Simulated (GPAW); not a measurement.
# Calculated records

### Conductance along a series: a Sb chain with one bond drawn out

The cell holds 8 atoms: 8 Sb. Cell: a = 9.000 Å, b = 9.000 Å, c = 22.200 Å, α = 90.0°, β = 90.0°, γ = 90.0°. Regions: left lead, 4 atoms (4 Sb); right lead, 4 atoms (4 Sb). Vacuum lies along a and b. The structure is stacked along c, and the current runs across the ab planes.

* method: GPAW LCAO, PAW setups; Landauer transmission from Green's functions with principal layers (ASE), zero bias
* program: GPAW 26.7.0
* settings of one run: stretch 0.2 Å, DZP basis, RPBE, grid spacing 0.2 Å, smearing width 0.1 eV, energies (-2, 2, 0.05) eV, broadening 0.0001 eV, 20 k-points along the leads, period 5.5 Å, temperature 77 K, bias (0.1, 0.2, 0.5, 1, 1.5, 2) V
* cost: 9 runs, 3.1 min in all on 1 thread of Arm Neoverse V2, shared host (the runs of this entry)
* notes: The geometry was built from estimated bond lengths and not relaxed, so the numbers describe this model structure. Spin-orbit coupling is left out, which matters for the heavy atoms here. The currents use the zero-bias T(E) throughout, which holds only while the bias is small against the distance to the nearest feature. Atomic orbitals end short of the vacuum, so tunnelling across a wide gap comes out too low.
* conductance, first and last member: 2.87 and 0.00512 G₀
* largest and smallest: 2.87 and 0.00512 G₀

As the extra bond length goes from 0.2 to 3.2 Å, the conductance goes from 2.87 to 0.00512 G₀. The conductance falls at every step of the series.

[Hosts, paths, dates, database ids (printed as entryN), source tags and the programs' standing remarks are cut or masked in the printed files.]
